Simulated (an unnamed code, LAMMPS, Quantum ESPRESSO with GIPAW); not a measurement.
# Melt-quench, DFT and GIPAW on a model phosphosilicate glass

Which local units give which NMR lines? A small periodic model is made and every site computed. The system is a phosphosilicate glass of 42 atoms, P6Si7O29.

## (1) A classical quench

A glass has no crystal structure to start from, so one is made by melting and cooling.

7 SiO2 and 3 P2O5 are placed at random in a cube, melted at 2200 K and cooled at 20 K/ps under a pair potential with partial charges, then annealed from 600 K and put through a short minimisation. The parameters are a working set for making starting structures, not a validated force field for this composition.

The input, glass.data:

```
glass

42 atoms
3 atom types

0 8.4763 xlo xhi
0 8.4763 ylo yhi
0 8.4763 zlo zhi

Masses

1 30.974 # P
2 28.085 # Si
3 15.999 # O

Atoms # charge

1 1 3.0000 3.3220 3.1007 3.4755
2 1 3.0000 0.5009 6.2126 2.0611
3 1 3.0000 5.7018 4.2689 7.7273
4 1 3.0000 4.8257 5.4027 3.1201
5 1 3.0000 0.3905 1.6159 6.8937
6 1 3.0000 7.5234 3.7578 1.7259
7 2 2.4000 7.0748 1.8936 4.2252
8 2 2.4000 4.4472 8.3857 2.7334
9 2 2.4000 2.9496 0.0566 1.1662
10 2 2.4000 2.7797 7.3556 6.2334
11 2 2.4000 1.1422 1.3177 0.5479
12 2 2.4000 4.8876 1.9501 0.4898
13 2 2.4000 6.1175 8.3184 2.0595
14 3 -1.2000 6.1532 5.1314 1.4540
15 3 -1.2000 5.1513 7.7911 6.0666
16 3 -1.2000 1.5610 5.3062 7.1507
17 3 -1.2000 6.1440 2.2162 7.3164
18 3 -1.2000 4.2004 1.4225 5.2206
19 3 -1.2000 1.3549 0.9804 5.1855
20 3 -1.2000 4.6164 6.9978 0.5279
21 3 -1.2000 6.8066 1.0680 0.7717
22 3 -1.2000 1.2582 2.5373 2.8670
23 3 -1.2000 2.3900 3.8653 2.0264
24 3 -1.2000 7.7444 7.1968 6.4236
[... 15 lines left out ...]
40 3 -1.2000 6.2849 6.2061 0.0530
41 3 -1.2000 8.4465 4.8326 8.2302
42 3 -1.2000 6.8915 7.4063 4.0248
```

The input, in.glass:

```
units metal
atom_style charge
boundary p p p
read_data glass.data
pair_style hybrid/overlay coul/dsf 0.25 8.0 pedone 5.5
pair_coeff * * coul/dsf
pair_coeff 1 1 pedone 0 1 1 20 # P-P
pair_coeff 1 2 pedone 0 1 1 20 # P-Si
pair_coeff 1 3 pedone 0.831326 2.585833 1.80079 1 # P-O
pair_coeff 2 2 pedone 0 1 1 20 # Si-Si
pair_coeff 2 3 pedone 0.340554 2.0067 2.1 1 # Si-O
pair_coeff 3 3 pedone 0.042395 1.379316 3.618701 22 # O-O
neigh_modify every 1 delay 0 check yes one 4000
minimize 1e-6 1e-6 300 3000
reset_timestep 0
timestep 0.001
velocity all create 2200 235 mom yes rot yes
thermo_style custom step temp pe press vol density
thermo 5000
fix 1 all nvt temp 2200 2200 0.1
run 20000
unfix 1
timestep 0.002
thermo 3958
dump 1 all custom 9500 quench.dump id type xs ys zs
dump_modify 1 sort id
fix 2 all nvt temp 2200 300 0.1
run 47500
unfix 2
undump 1
thermo 2500
fix 3 all npt temp 600 300 0.1 iso 1.0 1.0 1.0
run 15000
unfix 3
fix 4 all box/relax iso 0.0
minimize 1e-10 1e-8 2000 20000
write_dump all custom final.dump id type xs ys zs modify sort id
```

Run with:

```
$ lmp -in in.glass -log none -nocite
```

Numbers of over 12 decimals in the logs are rounded to 6 here.

The log of the run:

```text
LAMMPS
  orthogonal box = (0 0 0) to (8.4763 8.4763 8.4763)
  42 atoms
   Step          Temp          E_pair         E_mol          TotEng         Press
         0   0             -396.62989      0             -396.62989      155715.31
       222   0             -848.37186      0             -848.37186     -71992.179
222 steps with 42 atoms
Minimization stats:
  Stopping criterion = linesearch alpha is zero
  Energy initial, next-to-last, final =
     -396.629890530788  -848.371855587316  -848.371855587316
   Step          Temp          PotEng         Press          Volume        Density
         0   2200          -848.37186     -51543.215      609.00233      2.3078676
      5000   1993.3431     -840.7694       39613.443      609.00233      2.3078676
     10000   2914.4122     -839.6379      -27397.145      609.00233      2.3078676
     15000   2447.9223     -837.52348     -7195.442       609.00233      2.3078676
     20000   2464.0724     -835.72851      8072.9305      609.00233      2.3078676
20000 steps with 42 atoms
   Step          Temp          PotEng         Press          Volume        Density
     20000   2464.0724     -835.72851      8072.9305      609.00233      2.3078676
     23748   2760.893      -839.82079      32902.452      609.00233      2.3078676
     27706   1513.1892     -842.15943     -28147.9        609.00233      2.3078676
     31664   1694.2056     -843.51646     -57763.814      609.00233      2.3078676
     35622   1791.5262     -843.53888     -2583.0149      609.00233      2.3078676
     39580   1273.86       -843.81347     -3641.1257      609.00233      2.3078676
     43538   1157.7506     -845.67533     -44369.497      609.00233      2.3078676
     47496   1246.2321     -846.46283     -9831.1674      609.00233      2.3078676
     51454   1016.0121     -846.75813     -38644.272      609.00233      2.3078676
     55412   762.64882     -847.39799     -28158.887      609.00233      2.3078676
     59370   693.29227     -849.18022     -56152.615      609.00233      2.3078676
     63328   438.78502     -850.42466     -56698.74       609.00233      2.3078676
     67286   291.87278     -851.12042     -34487.16       609.00233      2.3078676
     67500   340.11501     -851.19756     -44086.517      609.00233      2.3078676
47500 steps with 42 atoms
   Step          Temp          PotEng         Press          Volume        Density
     67500   340.11501     -851.19756     -44086.517      609.00233      2.3078676
     70000   470.18439     -850.28432     -9953.3852      581.52426      2.4169185
     72500   455.4321      -849.37909      7170.9791      571.55058      2.4590943
     75000   387.42963     -850.7622       20233.351      568.10025      2.4740294
     77500   417.30195     -851.17249     -14021.38       585.62309      2.4000023
     80000   329.57365     -851.71169      909.00794      567.19184      2.4779918
     82500   218.33281     -851.47179     -7002.2967      573.60501      2.4502868
15000 steps with 42 atoms
WARNING: Energy due to 1 extra global DOFs will be included in minimizer energies
   Step          Temp          PotEng         Press          Volume        Density
     82500   218.33281     -851.47179     -7002.2967      573.60501      2.4502868
     82600   218.33281     -852.56529      2652.4838      570.52476      2.4635158
100 steps with 42 atoms
Minimization stats:
  Stopping criterion = energy tolerance
  Energy initial, next-to-last, final =
     -851.471794554246  -852.565289002911  -852.565289078787
```

## (2) DFT relaxation

Shieldings move by ppm for hundredths of an ångström, so the atoms must first be relaxed by DFT. Cell and atoms are free.

This step: DFT, PBE, plane-wave PAW, default files, scalar-relativistic, relaxation (unnamed code).

The input, input.yaml:

```yaml
crystal:
  lattice:
    - [8.293888003, 0.0, 0.0]
    - [0.0, 8.293888003, 0.0]
    - [0.0, 0.0, 8.293888003]
  atoms:
    - { symbol: P, position: [0.467765, 0.579994, 0.694356] }
    - { symbol: P, position: [0.885545, 0.781254, 0.075341] }
    - { symbol: P, position: [0.700524, 0.277522, 0.12749] }
    - { symbol: P, position: [0.829238, 0.571381, 0.598173] }
    - { symbol: P, position: [0.953277, 0.308954, 0.844382] }
    - { symbol: P, position: [0.194021, 0.655608, 0.243444] }
    - { symbol: Si, position: [0.944048, 0.94626, 0.707639] }
    - { symbol: Si, position: [0.246484, 0.367622, 0.46224] }
    - { symbol: Si, position: [0.323541, 0.939925, 0.674177] }
    - { symbol: Si, position: [0.273675, 0.050465, 0.330754] }
    - { symbol: Si, position: [0.892678, 0.057342, 0.347178] }
    - { symbol: Si, position: [0.47299, 0.99641, 0.017056] }
    - { symbol: Si, position: [0.536332, 0.597933, 0.056515] }
    - { symbol: O, position: [0.349049, 0.625217, 0.148629] }
    - { symbol: O, position: [0.332432, 0.253948, 0.33756] }
    - { symbol: O, position: [0.849274, 0.528884, 0.426103] }
    - { symbol: O, position: [0.597128, 0.143042, 0.053246] }
    - { symbol: O, position: [0.376396, 0.467363, 0.584388] }
    - { symbol: O, position: [0.13363, 0.27904, 0.576263] }
    - { symbol: O, position: [0.409936, 0.018836, 0.833436] }
    - { symbol: O, position: [0.781735, 0.200986, 0.274138] }
    - { symbol: O, position: [0.079233, 0.078745, 0.312147] }
    - { symbol: O, position: [0.64454, 0.59347, 0.633862] }
    - { symbol: O, position: [0.137228, 0.932271, 0.699107] }
    - { symbol: O, position: [0.36451, 0.012394, 0.502725] }
    - { symbol: O, position: [0.827194, 0.304903, 0.991618] }
    - { symbol: O, position: [0.172734, 0.507192, 0.347882] }
    - { symbol: O, position: [0.859199, 0.003826, 0.525273] }
    - { symbol: O, position: [0.106502, 0.361629, 0.919637] }
    - { symbol: O, position: [0.212427, 0.793851, 0.359698] }
    - { symbol: O, position: [0.932089, 0.137309, 0.785474] }
    - { symbol: O, position: [0.393808, 0.747081, 0.684413] }
    - { symbol: O, position: [0.845701, 0.902683, 0.210647] }
    - { symbol: O, position: [0.486704, 0.534519, 0.871996] }
    - { symbol: O, position: [0.544342, 0.811399, 0.032907] }
    - { symbol: O, position: [0.895668, 0.872304, 0.916417] }
    - { symbol: O, position: [0.908111, 0.728211, 0.644635] }
    - { symbol: O, position: [0.351129, 0.005011, 0.162297] }
    - { symbol: O, position: [0.775506, 0.639132, 0.051418] }
    - { symbol: O, position: [0.599748, 0.428258, 0.149221] }
    - { symbol: O, position: [0.053059, 0.708835, 0.130488] }
    - { symbol: O, position: [0.881619, 0.439315, 0.724144] }
  symmetry: { detect: false }
kpoints:
  mp_grid: { grid: [2, 2, 2] }
scf:
  occupations: { method: fermi_dirac, width: 0.05 }
hamiltonian:
  xc: pbe
output:
  forces: true
  stress: true
relax:
  f_tol: 0.04
  max_steps: 160
  escape_saddle: false
  cell: { stress_tol: 0.4, fix: [] }
```

Run with:

```
$ dft run input.yaml --threads 8 --pin off --max-ram 14336MiB --backend cpu --events-out ev --progress --plain --runs-dir out
```

The log of the run:

```text
Engine: dft, aarch64-unknown-linux-gnu
Pseudopotentials: kind: paw
Pseudopotential: P, paw, valence charge 5, recommended cutoff 420 eV (normal), P.paw
Pseudopotential: Si, paw, valence charge 4, recommended cutoff 420 eV (normal), Si.paw
Pseudopotential: O, paw, valence charge 6, recommended cutoff 420 eV (normal), O.paw
Functional definition: PBE
  parameter kappa = 0.804
  parameter beta = 0.066725
  exchange = pbe_x(kappa = kappa, mu = beta*pi^2/3)
  correlation = pbe_c(beta = beta)
Crystal: 42 atoms, lattice volume = 570.525 Å³
Basis set: ecut = 420 eV, 11075 PW (Γ), exchange–correlation on 120×120×120 points (8 copies of the dense FFT grid, shifted against one another)
Bands: 158, of which v1, the nominal top of the filled ones, is band 116 counted from 1 (115 counted from 0)
Symmetry: 1 space group operations
k-points: 8
Non-local potential: P, projectors of the file, l = 0: 2, l = 1: 2, l = 2: 2
Non-local potential: Si, projectors of the file, l = 0: 2, l = 1: 2, l = 2: 2
Non-local potential: O, projectors of the file, l = 0: 2, l = 1: 2, l = 2: 1
PAW form: soft (Blöchl's): semilocal exchange-correlation on the pseudo side does not see the compensation charge
PAW one-centre angular grid: P, 110 points (default); XC on 64 Gauss nodes
PAW one-centre angular grid: Si, 110 points (default); XC on 64 Gauss nodes
PAW one-centre angular grid: O, 110 points (default); XC on 64 Gauss nodes
Initial density: superposition of atomic densities (neutral atoms: chi_scale 0, normalization atom), corrected by the library's trained network
Initial wavefunctions: pseudopotential atomic-orbital guess
Functional: x = pbe(κ = 0.804, μ = 0.219515), c = pbe(β = 0.066725)
SCF iter   1: F=—  HF=-25460.630857 eV  |F-HF|=—  |Δ(HF+E_count)|=         —  Δρ=4.80e-3  dr2=1.90e-1  ethr=1.77e-3  ⟨swp⟩=7.0  Hψ=6729  notcnv=0  defer=236
preconditioner: auto → Resta (q_TF=auto, 2.348 Å⁻¹)  ε∞=3.1  [insulator: Δε(μ)=2.721 eV  Ē_g=16.525 eV  σ=0.050 eV  W_gap=1.00  n_scr=122 (ndim 8)  ℏωp=23.7 eV  f_vac=0.210  D(μ)=0.00/eV (n_scr^D=0)  ε∞_Penn≈3.1]
SCF iter   2: F=—  HF=-25460.593345 eV  |F-HF|=—  |Δ(HF+E_count)|=   3.75e-2  Δρ=2.63e-3  dr2=3.80e-2  ethr=8.17e-5  ⟨swp⟩=3.0  Hψ=2234  notcnv=0  defer=293
SCF iter   3: F=—  HF=-25460.586528 eV  |F-HF|=—  |Δ(HF+E_count)|=   6.82e-3  Δρ=1.03e-3  dr2=1.21e-2  ethr=1.64e-5  ⟨swp⟩=2.6  Hψ=1701  notcnv=0  defer=293
SCF iter   4: F=—  HF=-25460.583499 eV  |F-HF|=—  |Δ(HF+E_count)|=   3.03e-3  Δρ=4.05e-4  dr2=9.08e-4  ethr=5.22e-6  ⟨swp⟩=2.6  Hψ=1697  notcnv=0  defer=293
SCF iter   5: F=—  HF=-25460.583434 eV  |F-HF|=—  |Δ(HF+E_count)|=   6.49e-5  Δρ=2.04e-4  dr2=2.04e-4  ethr=3.91e-7  ⟨swp⟩=2.8  Hψ=2199  notcnv=0  defer=291
SCF iter   6: F=—  HF=-25460.583439 eV  |F-HF|=—  |Δ(HF+E_count)|=   4.47e-6  Δρ=4.89e-5  dr2=1.25e-5  ethr=8.81e-8  ⟨swp⟩=2.5  Hψ=1830  notcnv=0  defer=291
SCF iter   7: F=—  HF=-25460.582871 eV  |F-HF|=—  |Δ(HF+E_count)|=   5.68e-4  Δρ=2.16e-5  dr2=2.42e-6  ethr=5.38e-9  ⟨swp⟩=3.0  Hψ=2244  notcnv=0  defer=291
SCF iter   8: F=—  HF=-25460.582871 eV  |F-HF|=—  |Δ(HF+E_count)|=   5.14e-7  Δρ=9.60e-6  dr2=4.43e-7  ethr=1.05e-9  ⟨swp⟩=2.1  Hψ=1838  notcnv=0  defer=291
SCF iter   9: F=-25460.582872 eV  HF=-25460.582872 eV  |F-HF|=9.55e-9  |Δ(HF+E_count)|=   4.82e-8  Δρ=2.52e-6  dr2=3.51e-8  ethr=4.31e-11  ⟨swp⟩=6.0  Hψ=4361  notcnv=0
SCF 1 converged in 9 iterations: F = -25460.582872 eV  dr2 = 3.51e-8
[... from here on, the SCF cycles and remarks between the steps are left out, and one step in 2 is shown ...]
relax step   1: F+E_penalty+E_count = -25460.58287156 eV  Δ(F+E_penalty+E_count) = +0.000e0 eV  max|allowed force component| = 4.507e0 eV/Å  Δτ_max = 0.0000 Å  P = +1.377 GPa  Ω = 570.525 Å³  (9 SCF iters, dr2 threshold 1.00e-7 eV, accepted)
[...]
SCF converged after 6 iterations
Free energy (F): -25465.748146 eV
Harris-Foulkes:  -25465.748146 eV  (|F-HF|=2.26e-10)
Internal energy: -25465.748146 eV  (E = F + TS)
E sigma→0 (E₀):  -25465.748146 eV
Fermi energy:    5.094983 eV
--- Per-component energies (eV) ---
  E_band       = -1199.714213
  E_kinetic    = 5944.396403
  E_local      = -16354.101772  (includes V_loc(G=0)·N_el)
  E_nonlocal   = 1735.971665
  E_hartree    = 6023.463520
  E_xc         = -2912.481982
  E_vxc        = -3446.434948  (∫ρ·V_xc dr)
  E_paw        = -11612.563526  (= ΣΔE_a)
  E_vpaw       = -1126.546142  (= ΣTr[D̂ρ^β])
  E_aug_tail   = 0.073783  (compensation charges beyond the density's cutoff)
  E_ewald      = -8290.506238
  E_smearing   = -0.000000  (= −TS)
  E_closure    = -0.000000  (closes the sum)
  Σ components = -25465.748146   (vs F -25465.748146, Δ=0.00e0)
--- Forces (eV/Å), atoms counted from 1 ---
  atom   1  P      0.00683297     0.00607582     0.00447113
  atom   2  P      0.00219179     0.00499859     0.00041406
  atom   3  P     -0.00691760    -0.00236969    -0.00089000
  atom   4  P      0.00356145     0.00147587     0.01602226
  atom   5  P     -0.00146671    -0.00287498     0.00084955
  atom   6  P     -0.00710405     0.00744360    -0.01118968
  atom   7  Si    -0.00281284     0.00314642     0.00025595
  atom   8  Si     0.00278445    -0.00586427    -0.00672141
  atom   9  Si    -0.00735293     0.00040565     0.00253294
  atom  10  Si    -0.00065956    -0.00030677    -0.00115814
  atom  11  Si    -0.00205652    -0.00607346     0.00680044
  atom  12  Si     0.00116925     0.00396171     0.00146402
  atom  13  Si    -0.00088270    -0.00826925     0.00253478
  atom  14  O     -0.00311726    -0.00300661     0.00447844
[...]
atom  38  O      0.00021434    -0.00014999    -0.00081564
  atom  39  O      0.00102381     0.00264963    -0.00198325
  atom  40  O      0.00210279     0.00031501     0.00130359
  atom  41  O      0.00467917    -0.00199389    -0.00104617
  atom  42  O     -0.00064274    -0.00168985    -0.00384655
  max |Σ_I F_I| component: 1.12e-5 eV/Å
--- Stress (GPa, compression-positive) ---
        0.242048       0.123238      -0.267398
        0.123238      -0.168301       0.052444
       -0.267399       0.052440      -0.119046
  P = ⅓ Tr σ = -0.0151 GPa (-0.151 kbar)
--- Relaxed structure (28 steps of the walk, 27 accepted, 1 SCFs on fresh bases) ---
  F+E_penalty+E_count = -25465.74814627 eV   max|allowed force component| = 1.602e-2 eV/Å   (the final SCF, on the basis selected at the relaxed cell)
  cell:  # Å, volume = 556.1068 Å³
    - [8.456825, 0.134006, -0.275545]
    - [0.134006, 8.106955, 0.097162]
    - [-0.275545, 0.097162, 8.123725]
  atoms:
    - { symbol: P, position: [0.484509, 0.569908, 0.687239] }
    - { symbol: P, position: [0.887755, 0.775407, 0.078983] }
    - { symbol: P, position: [0.701424, 0.275241, 0.131210] }
    - { symbol: P, position: [0.829774, 0.575839, 0.602237] }
    - { symbol: P, position: [1.036643, 0.305868, 0.753323] }
    - { symbol: P, position: [0.213846, 0.673185, 0.227682] }
    - { symbol: Si, position: [0.949097, 0.923113, 0.726985] }
    - { symbol: Si, position: [0.245804, 0.381252, 0.472097] }
    - { symbol: Si, position: [0.308380, 0.913246, 0.674127] }
    - { symbol: Si, position: [0.247511, 0.064612, 0.317476] }
    - { symbol: Si, position: [0.882991, 0.038419, 0.352936] }
    - { symbol: Si, position: [0.458532, 1.005545, 0.022843] }
    - { symbol: Si, position: [0.555510, 0.618979, 0.068600] }
    - { symbol: O, position: [0.349265, 0.610646, 0.128175] }
    - { symbol: O, position: [0.307934, 0.263243, 0.336759] }
    - { symbol: O, position: [0.878727, 0.575644, 0.432922] }
    - { symbol: O, position: [0.586757, 0.153669, 0.033873] }
    - { symbol: O, position: [0.383216, 0.429081, 0.620891] }
    - { symbol: O, position: [0.102064, 0.309997, 0.571970] }
    - { symbol: O, position: [0.401153, -0.00242524, 0.828214] }
    - { symbol: O, position: [0.738382, 0.178870, 0.305927] }
    - { symbol: O, position: [0.053747, 0.100227, 0.311409] }
    - { symbol: O, position: [0.636469, 0.556559, 0.591633] }
    - { symbol: O, position: [0.133449, 0.856383, 0.712964] }
    - { symbol: O, position: [0.324429, 0.024020, 0.512000] }
    - { symbol: O, position: [0.843579, 0.307253, 1.043991] }
    - { symbol: O, position: [0.188399, 0.553671, 0.374581] }
[...]
- { symbol: O, position: [0.314483, 0.052129, 0.131441] }
    - { symbol: O, position: [0.764849, 0.644193, 0.050113] }
    - { symbol: O, position: [0.593565, 0.434129, 0.171027] }
    - { symbol: O, position: [0.054393, 0.674351, 0.107621] }
    - { symbol: O, position: [0.871865, 0.414162, 0.714269] }
```

Run time: 5.9 min. Hardware: 8 threads of Arm Neoverse N1, shared host; peak memory 3.3 GiB; 45 min of CPU time.

Relaxation path (22 of 29):

| step | energy less that of the first step (eV) | largest force component (eV/Å) | pressure (GPa) | volume (Å³) |
| --- | --- | --- | --- | --- |
| 1 | 0.0000 | 4.5075 | 1.38 | 570.52 |
| 2 | -1.5289 | 3.1707 | 0.67 | 571.29 |
| 4 | -3.4634 | 0.6450 | 0.35 | 558.52 |
| 5 | -3.5703 | 0.2990 | -0.57 | 559.41 |
| 6 | -3.7513 | 0.2607 | 0.19 | 557.20 |
| 8 | -3.8665 | 0.3551 | -0.11 | 554.14 |
| 9 | -3.9050 | 0.4419 | -0.01 | 552.02 |
| 10 | -3.9542 | 1.0153 | -0.95 | 548.20 |
| 12 | -4.1398 | 1.5879 | 0.08 | 544.03 |
| 13 | -4.7304 | 0.6217 | 0.20 | 549.63 |
| 14 | -4.9211 | 0.8707 | -0.46 | 559.62 |
| 16 | -5.0936 | 0.2694 | 0.06 | 553.22 |
| 17 | -5.0943 | 0.2071 | -0.08 | 556.79 |
| 18 | -5.1112 | 0.1220 | -0.06 | 556.02 |
| 20 | -5.1239 | 0.0730 | -0.14 | 555.83 |
| 21 | -5.1324 | 0.1053 | -0.17 | 555.21 |
| 22 | -5.1425 | 0.0894 | 0.13 | 554.18 |
| 24 | -5.1492 | 0.0764 | 0.10 | 554.79 |
| 25 | -5.1418 | 0.1080 | -0.02 | 557.38 |
| 26 | -5.1486 | 0.0912 | -0.14 | 556.35 |
| 28 | -5.1523 | 0.0149 | 0.00 | 556.11 |
| 29* | -5.1653 | 0.0160 | -0.02 | 556.11 |

Relaxation steps marked * repeat the geometry before them on a plane-wave basis chosen anew for their cell, so energy and pressure can jump there. Other such steps can lie between the rows shown. Relaxation step 19 was tried and not accepted.

| cell as run | before | after | change |
| --- | --- | --- | --- |
| a (Å) | 8.294 | 8.462 | +2.0 % |
| b (Å) | 8.294 | 8.109 | -2.2 % |
| c (Å) | 8.294 | 8.129 | -2.0 % |
| α (°) | 90.00 | 88.66 | -1.5 % |
| β (°) | 90.00 | 93.80 | +4.2 % |
| γ (°) | 90.00 | 88.17 | -2.0 % |
| volume (Å³/atom) | 13.58 | 13.24 | -2.5 % |

The atoms that moved most (Å, as changes of fractional coordinates times the final cell):

| atom | dx | dy | dz | length |
| --- | --- | --- | --- | --- |
| P5 | 0.730 | -0.023 | -0.763 | 1.056 |
| O37 | -0.428 | -0.028 | 0.563 | 0.708 |
| O24 | -0.046 | -0.614 | 0.106 | 0.625 |
| O30 | 0.128 | 0.349 | -0.421 | 0.562 |
| O38 | -0.295 | 0.374 | -0.236 | 0.532 |
| O29 | 0.353 | 0.116 | -0.350 | 0.511 |
| O21 | -0.378 | -0.182 | 0.268 | 0.498 |
| O23 | -0.062 | -0.304 | -0.344 | 0.464 |

(Part 1 of 3 ends here.)

[Banner, clock, file and message-heading lines were taken out of the pw.x and gipaw.x logs.]

[Logs are printed without paths, hosts, clocks, repeated set-up lines and the standing remarks that a program may print on its own settings, such as how far it seeks lower states.]

[Hosts, paths, dates, database ids (printed as entryN), source tags and the programs' standing remarks are cut or masked in the printed files.]

[Where a shifted k mesh is named, it is that of the shielding runs; field gradients and relaxations by the unnamed code can have run on the unshifted mesh.]

[This study's Quantum ESPRESSO runs used a patched development version (8.0dev).]
